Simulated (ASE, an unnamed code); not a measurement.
# How settings change the result for MgTl(100)/C(111) interface (92 atoms), part 3 of 3

One fixed geometry of MgTl(100)/C(111) interface (92 atoms) is solved on a ladder of settings. A setting counts as converged where the r.m.s. difference of forces stays under 1 % of the r.m.s. force.

unnamed code; Kohn-Sham DFT, PBE, PAW (set soft_2), plane waves.

The cell: 10 Mg, 10 Tl and 72 C. The cell is under 6 Å thick along one periodic direction. The host structure and its lattice constant were typed by rule, without a check against the phase diagram. No spin–orbit coupling is included.

So far. Step 8 (Accuracy high): Forces differ from the reference by 0.011 meV/Å r.m.s., 9.0e-4 % of their size, well within a tolerance of 1 %. Step 9 (With kpoints.mp_grid.grid = [1, 2, 1]): Forces differ from the reference by 71 meV/Å r.m.s., 5.7 % of their size, far over a tolerance of 1 %; the energy by +17 meV/atom and the pressure by +0.084 GPa.

## Step 11: The reference in detail

The comparisons rest on this run, so its electronic structure is set out here.

Length of the force by element:

| element | coordination | atoms | mean length of the force (eV/Å) | spread | least | most |
| --- | --- | --- | --- | --- | --- | --- |
| C | all | 72 | 2.17 | 0.970 | 0.492 | 5.32 |
| Mg | all | 10 | 0.835 | 0.676 | 0.118 | 1.71 |
| Tl | all | 10 | 0.513 | 0.361 | 0.222 | 1.38 |

Intrinsic-atomic-orbital charges by element:

| element | coordination | atoms | mean charge (e) | spread | least | most |
| --- | --- | --- | --- | --- | --- | --- |
| C | all | 72 | -0.0655 | 0.119 | -0.371 | 0.0189 |
| Mg | all | 10 | 1.37 | 0.0145 | 1.35 | 1.39 |
| Tl | all | 10 | -0.902 | 0.422 | -1.33 | -0.462 |

By region:

| region | atoms | mean length of the force (eV/Å) | net charge (e) |
| --- | --- | --- | --- |
| MgTl | 20 | 0.674 | 4.72 |
| C | 72 | 2.17 | -4.72 |

States in the cell by windows of 1 eV, zero at the Fermi level; the larger projections on atomic orbitals stand beside the total:

| from (eV) | to (eV) | total | C p | MgTl | Tl p | C s | Tl d |
| --- | --- | --- | --- | --- | --- | --- | --- |
| -18 | -17 | 7.5 | 2.9 | 0.1 | 0.1 | 4.4 | 0.0 |
| -17 | -16 | 9.7 | 3.8 | 0.1 | 0.1 | 5.8 | 0.0 |
| -16 | -15 | 13.0 | 4.8 | 0.2 | 0.1 | 7.9 | 0.1 |
| -15 | -14 | 10.5 | 4.4 | 0.2 | 0.0 | 5.9 | 0.1 |
| -14 | -13 | 10.4 | 4.3 | 0.3 | 0.0 | 5.7 | 0.2 |
| -13 | -12 | 10.5 | 5.3 | 1.2 | 0.0 | 4.0 | 1.1 |
| -12 | -11 | 105.8 | 8.8 | 92.8 | 0.2 | 4.1 | 92.2 |
| -11 | -10 | 22.1 | 11.8 | 4.5 | 0.1 | 5.7 | 4.2 |
| -10 | -9 | 13.4 | 8.3 | 1.1 | 0.1 | 3.9 | 0.5 |
| -9 | -8 | 13.5 | 8.3 | 2.9 | 0.6 | 2.3 | 0.2 |
| -8 | -7 | 26.2 | 18.9 | 4.6 | 0.8 | 2.6 | 0.2 |
| -7 | -6 | 26.0 | 19.1 | 4.3 | 1.0 | 2.4 | 0.1 |
| -6 | -5 | 31.0 | 23.7 | 5.0 | 1.4 | 2.1 | 0.1 |
| -5 | -4 | 28.8 | 24.6 | 2.4 | 0.9 | 1.7 | 0.1 |
| -4 | -3 | 21.2 | 17.0 | 3.2 | 2.0 | 0.8 | 0.0 |
| -3 | -2 | 25.0 | 17.4 | 6.6 | 4.4 | 0.8 | 0.1 |
| -2 | -1 | 21.0 | 11.1 | 8.7 | 6.4 | 0.8 | 0.1 |
| -1 | 0 | 29.1 | 20.3 | 5.8 | 4.0 | 2.1 | 0.1 |
| 0 | 1 | 14.5 | 6.9 | 5.9 | 3.8 | 0.8 | 0.1 |
| 1 | 2 | 15.7 | 5.6 | 7.9 | 5.9 | 0.7 | 0.1 |
| 2 | 3 | 7.1 | 0.7 | 5.0 | 3.7 | 0.3 | 0.0 |
| 3 | 4 | 12.0 | 0.9 | 7.6 | 4.2 | 0.3 | 0.0 |
| 4 | 5 | 12.0 | 1.4 | 5.8 | 4.1 | 0.5 | 0.0 |

Between -26 and -18 eV lie 12 more states.

The stored curve holds about 437 of the 518 electrons; the rest, give or take the few that broadening carries across the Fermi level, lie in deeper levels below its range.

The levels nearest the highest filled one (over half full), pooled over k-points and spins:

| level less the highest filled one (eV) | occupation |
| --- | --- |
| -0.169 | 2.00 |
| -0.144 | 2.00 |
| -0.115 | 1.99 |
| -0.108 | 1.99 |
| -0.0135 | 1.61 |
| 0 | 1.42 |
| 0.0332 | 0.784 |
| 0.0521 | 0.465 |
| 0.0991 | 0.088 |
| 0.123 | 0.035 |
| 0.165 | 0.007 |
| 0.167 | 0.006 |

Planar average of the electrostatic potential energy along the normal, with the Fermi level as zero, after a running mean with a triangular window 4 Å wide at its base:

| height (Å) | potential energy (eV) |
| --- | --- |
| 0.0 | -3.26 |
| 0.4 | -4.10 |
| 0.7 | -4.74 |
| 1.2 | -5.55 |
| 1.6 | -5.99 |
| 2.1 | -6.04 |
| 2.4 | -5.90 |
| 2.8 | -5.53 |
| 3.3 | -5.30 |
| 3.5 | -5.25 |
| 4.0 | -5.25 |
| 4.4 | -5.34 |
| 4.9 | -5.40 |
| 5.2 | -5.27 |
| 5.6 | -5.03 |
| 6.1 | -5.25 |
| 6.4 | -5.73 |
| 6.8 | -6.84 |
| 7.2 | -8.23 |
| 7.7 | -9.57 |
| 8.0 | -10.23 |
| 8.4 | -10.78 |
| 8.9 | -10.97 |
| 9.2 | -11.04 |
| 9.6 | -11.10 |
| 10.1 | -11.09 |
| 10.5 | -10.98 |
| 10.8 | -10.85 |
| 11.2 | -10.54 |
| 11.7 | -9.80 |
| 12.0 | -8.93 |
| 12.4 | -7.19 |
| 12.9 | -5.35 |
| 13.3 | -3.80 |
| 13.6 | -3.17 |
| 14.0 | -3.09 |

Electrostatic potential energy in the cb plane at fractional x = 0.191, with atoms of Mg and Tl and C within 0.2 Å of it. With pseudopotentials it is smooth inside the atoms' cores, unlike the true potential.

Values in eV, 8 rows by 16 columns, each cell a mean:
```
 11  -3  -7   9  11   0  -8   9   2   4   6   3   8   1  10  13
  5   9  10   6   4   9  11  13 -13 -31 -26 -19  11  11  12   7
-27   8  10 -13 -29   7  13  13  -6 -20 -18 -13  10  10  10 -17
-32   7  10 -19 -38   6  13  13   3   8   8   3   7  -1   7 -20
  3   9  10   4   0   9  12  12   4   6   6   4   8   2  10   6
 10   1  -3   9  10   2  -4   9 -14 -28 -26 -16  11  11  13  13
 10 -25 -31   4  10 -20 -33   1 -10 -21 -20 -11  11  10  13  14
  9 -27 -33   4  10 -22 -34  -1   0   7   8   4   7  -1  10  14
```
Columns run along c (14.2 Å; values clipped at the 3rd and 97th percentile), rows up along b (5.1 Å). Atoms in or near the plane, at fractional coordinates: Mg at (0.00, 0.60), Tl at (0.13, 0.10), Mg at (0.25, 0.59), Tl at (0.38, 0.10), C at (0.56, 0.24), C at (0.67, 0.24), C at (0.57, 0.75), C at (0.68, 0.75).

Valence density in the cb plane at fractional x = 0.191, with atoms of Mg and Tl and C within 0.2 Å of it. It is the smooth field of the valence electrons, not physical close to the nuclei.

Ten steps, logarithmic in the rise over the least value, from '0' (0 e/Å³) to '9' (23 e/Å³), each cell a mean:
```
0012443210001234321223321122322234421000
0001221100000112110123432233321122211000
0000000000000000000123444344421011100000
3200000002320000000023444444421000000013
8510000016861000000023443334321111110037
9720000038982000000123322123321123321148
7510000016861000000123221112322234432126
1000000001210000000123321112321234321101
0000111000000000000123332233321122211000
0011222100000122210123443344321011100000
0013454210001345431123444444421000000000
0124666410002466642123443344321011110000
0135776420012467652223332223321123321000
0124665310002456642223321112222234431000
```
Columns run along c (14.2 Å), rows up along b (5.1 Å). Atoms in or near the plane, at fractional coordinates: Mg at (0.00, 0.60), Tl at (0.13, 0.10), Mg at (0.25, 0.59), Tl at (0.38, 0.10), C at (0.56, 0.24), C at (0.67, 0.24), C at (0.57, 0.75), C at (0.68, 0.75).

Mean intrinsic-atomic-orbital charges: C -0.07, Mg +1.37, Tl -0.90 e. By these charges the region 'MgTl' has given 4.7 e to 'C'; where the regions aren't neutral units, this includes their ionic charge. Within 0.4 eV of the Fermi level the largest share is C p (69 % of the projected weight).

## Step 12: Local order

These statistics describe the geometry on which the runs were made.

Density 5.59 g/cm³, 10.18 Å³ an atom.

g(r), total and by pair (bins of 0.2 Å):

| r (Å) | total | C-C | C-Mg | C-Tl | Mg-Mg | Mg-Tl | Tl-Tl |
| --- | --- | --- | --- | --- | --- | --- | --- |
| 1.40 | 0.45 | 0.72 | 0.00 | 0.00 | 0.00 | 0.00 | 0.00 |
| 1.60 | 4.43 | 7.21 | 0.00 | 0.00 | 0.00 | 0.00 | 0.00 |
| 1.80 | 0.00 | 0.00 | 0.00 | 0.00 | 0.00 | 0.00 | 0.00 |
| 2.00 | 0.00 | 0.00 | 0.00 | 0.00 | 0.00 | 0.00 | 0.00 |
| 2.20 | 0.16 | 0.00 | 0.52 | 0.42 | 0.00 | 0.00 | 0.00 |
| 2.40 | 1.44 | 2.31 | 0.08 | 0.10 | 0.00 | 0.00 | 0.00 |
| 2.60 | 3.72 | 5.84 | 0.45 | 0.38 | 0.00 | 0.00 | 0.00 |
| 2.80 | 0.19 | 0.10 | 0.27 | 0.47 | 0.00 | 0.00 | 0.00 |
| 3.00 | 3.44 | 5.22 | 0.52 | 0.40 | 0.00 | 3.54 | 0.00 |
| 3.20 | 0.56 | 0.00 | 0.40 | 0.25 | 0.00 | 19.07 | 0.00 |
| 3.40 | 0.18 | 0.06 | 0.36 | 0.49 | 0.00 | 0.00 | 0.00 |
| 3.60 | 1.37 | 1.57 | 0.24 | 0.24 | 14.11 | 0.00 | 14.15 |
| 3.80 | 1.36 | 2.04 | 0.32 | 0.35 | 0.00 | 0.00 | 0.00 |
| 4.00 | 0.82 | 1.05 | 0.52 | 0.51 | 0.00 | 0.00 | 0.00 |
| 4.20 | 0.25 | 0.14 | 0.56 | 0.42 | 0.00 | 0.00 | 0.00 |
| 4.40 | 2.80 | 4.20 | 0.66 | 0.67 | 0.00 | 0.00 | 0.00 |
| 4.60 | 1.56 | 2.19 | 0.59 | 0.71 | 0.00 | 0.00 | 0.00 |
| 4.80 | 0.26 | 0.06 | 0.70 | 0.59 | 0.00 | 0.00 | 0.00 |
| 5.00 | 1.35 | 1.62 | 0.81 | 0.82 | 2.90 | 0.00 | 3.47 |
| 5.20 | 1.64 | 1.93 | 0.76 | 0.78 | 8.39 | 0.00 | 7.82 |
| 5.40 | 0.62 | 0.69 | 0.57 | 0.60 | 0.00 | 0.00 | 0.00 |
| 5.60 | 1.35 | 1.85 | 0.68 | 0.61 | 0.00 | 0.00 | 0.00 |
| 5.80 | 0.87 | 1.08 | 0.60 | 0.62 | 0.00 | 0.00 | 0.00 |
| 6.00 | 0.67 | 0.14 | 0.75 | 0.75 | 0.00 | 14.09 | 0.00 |
| 6.20 | 0.76 | 0.61 | 0.96 | 1.01 | 1.90 | 0.30 | 2.10 |
| 6.40 | 1.22 | 1.42 | 0.97 | 0.86 | 1.85 | 0.00 | 1.68 |
| 6.60 | 1.60 | 2.03 | 1.00 | 1.10 | 0.00 | 0.00 | 0.00 |
| 6.80 | 1.67 | 2.19 | 0.98 | 0.94 | 0.00 | 0.00 | 0.00 |

A closer look about C27, which bears the longest force: 8 atoms, nearest first, numbered in the order of the input, with positions taken from that point.

| atom | x | y | z | distance (Å) | intrinsic-atomic-orbital charge (e) | Fx | Fy | Fz (eV/Å) |
| --- | --- | --- | --- | --- | --- | --- | --- | --- |
| C27 | 0.00 | 0.00 | 0.00 | 0.00 | 0.01 | -0.60 | 0.71 | -5.24 |
| C30 | -0.03 | 0.00 | 1.50 | 1.50 | 0.01 | 0.80 | -0.15 | 0.97 |
| C22 | -0.50 | -1.36 | -0.58 | 1.56 | -0.13 | 0.90 | 0.29 | 3.20 |
| C88 | 1.43 | 0.30 | -0.57 | 1.57 | -0.13 | -1.37 | -0.84 | 2.59 |
| C28 | -0.98 | 1.13 | -0.56 | 1.60 | -0.11 | 0.66 | -0.42 | 2.13 |
| C89 | 0.94 | -1.11 | 1.98 | 2.46 | 0.01 | -0.42 | 0.65 | 1.00 |
| C87 | 2.35 | -0.80 | -0.04 | 2.48 | 0.01 | 0.93 | -0.80 | -3.26 |
| C83 | 0.43 | 1.40 | 2.01 | 2.49 | 0.01 | 1.21 | -0.60 | -0.76 |

## Step 13: What came out

```yaml
free_energy_per_atom: -1648.9347 eV/atom
density: 5.589 g/cm³
pressure: -0.2185 GPa
r_m_s_force_component: 1.236 eV/Å
wall_time_of_the_8_dft_runs: 7.2 min
```

**Reading.** Tightening the reference moves its forces by 0.067 % with a cutoff of 600 eV and 9.0e-4 % with the preset high at the same cutoff, within the tolerance. No finished run tests a denser k-mesh on its own, so convergence there is open, and in a cell without a clear gap sampling can be the largest error. Of the other numerical variants, support functions low (0.12 %) stays within 1 % of the reference; kpoints.mp_grid.grid = [1, 2, 1] (5.7 %) and Γ point alone (17 %) lie over 1 %. Among the changes of functional, dispersion, potentials or spin set against this reference, rPW86 exchange with PBE correlation+rVV10 moves the forces most, by 61 meV/Å r.m.s. (4.9 %). At 92 atoms the run with support functions low takes roughly 1.7 times the time of plane waves (whose run also made extra analyses, so the like-for-like ratio is larger), in 14 SCF cycles against 13. Differences between support functions and plane waves include what basis error the plane-wave run still has.

5 levels are partly filled, by over 2 % (on the run's k-points): no clear gap opens at this level. Levels of broken or missing bonds inside a gap of the host would look the same.

What to keep in mind: The geometry was built by rule, was displaced at random and isn't relaxed at this level: its force components are 1.2 eV/Å r.m.s. The stress is far from hydrostatic: its diagonal is 2.6, -4.7, 1.4 GPa, compression counted positive.

Wall times in the study that this comes from, which may hold more runs than are used here (unnamed code, Mg5Tl5C36, 92 atoms), all on 4 threads of Arm Neoverse V2, shared host:

| run | level | k-mesh | cutoff | runs | wall time |
| --- | --- | --- | --- | --- | --- |
| SCF and DOS | PBE | 1×3×1 | 420 eV | 2 | 55 to 58 s each |
| SCF and DOS | PBEsol | 1×3×1 | 420 eV | 1 | 46 s |
| SCF and DOS | – | 1×3×1 | 420 eV | 1 | 55 s |
| SCF and DOS (altered settings) | PBE | 1×1×1 | 420 eV | 1 | 14 s |
| SCF and DOS | PBE | 1×3×1 | 600 eV | 1 | 77 s |
| SCF | PBE, low-accuracy support functions | 1×3×1 | 420 eV | 1 | 99 s |
| SCF and DOS (altered settings) | PBE | 1×2×1 | 420 eV | 1 | 31 s |

[Logs are printed without paths, hosts, clocks, repeated set-up lines and the standing remarks that a program may print on its own settings, such as how far it seeks lower states.]

[Hosts, paths, dates, database ids (printed as entryN), source tags and the programs' standing remarks are cut or masked in the printed files.]
